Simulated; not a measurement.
Records of electronic-structure calculations.

```
AgB (built on the sites of a database entry of InAg): from the cell to its phono
1.0
     2.86092    0.00000    0.00000
     0.00000    2.86092    0.00000
     0.00000    0.00000    2.86092
B Ag
1 1
Direct
  0.50000 0.50000 0.50000
  0.00000 0.00000 0.00000
# method: DFT PBEsol, scalar-relativistic, plane waves, PAW
# program: unnamed code
# settings of one run: cutoff 420 eV, 16×16×16 k-mesh, 4×4×4 q-mesh, Methfessel-Paxton occupations, smearing width 0.2 eV
# cost: 5 runs, 9.1 min in all on 4 threads of Arm Neoverse N1, shared host (the runs of this entry)
# notes: The structure was built from a prototype and need not be the compound’s stable phase. The program’s warnings: vibrations at or below zero. With no gap, or one that is small against the smearing, the frequencies hang on the k mesh and the smearing, most of all near Kohn anomalies. The starting cell was built on a prototype and not taken from a measurement, so the phase need not exist. These are harmonic frequencies at zero temperature: anharmonic shifts, linewidths and thermal expansion are left out.
# space group after relaxation (within 0.01 Å): Pm-3m
# volume per atom: 11.7 Å³
# electronic character: no gap on this mesh
# highest optical mode at the zone centre (no LO-TO term): 188 cm⁻¹
# lowest optical zone-centre mode: 188 cm⁻¹
# lowest mode on the q mesh (acoustic modes at Γ apart): -142 cm⁻¹
# highest frequency on the path or at a solved wavevector: 305 cm⁻¹
# imaginary modes on the 4×4×4 q mesh: yes
```

[Logs are printed without paths, hosts, clocks, repeated set-up lines and the standing remarks that a program may print on its own settings, such as how far it seeks lower states.]

[Hosts, paths, dates, database ids (printed as entryN), source tags and the programs' standing remarks are cut or masked in the printed files.]
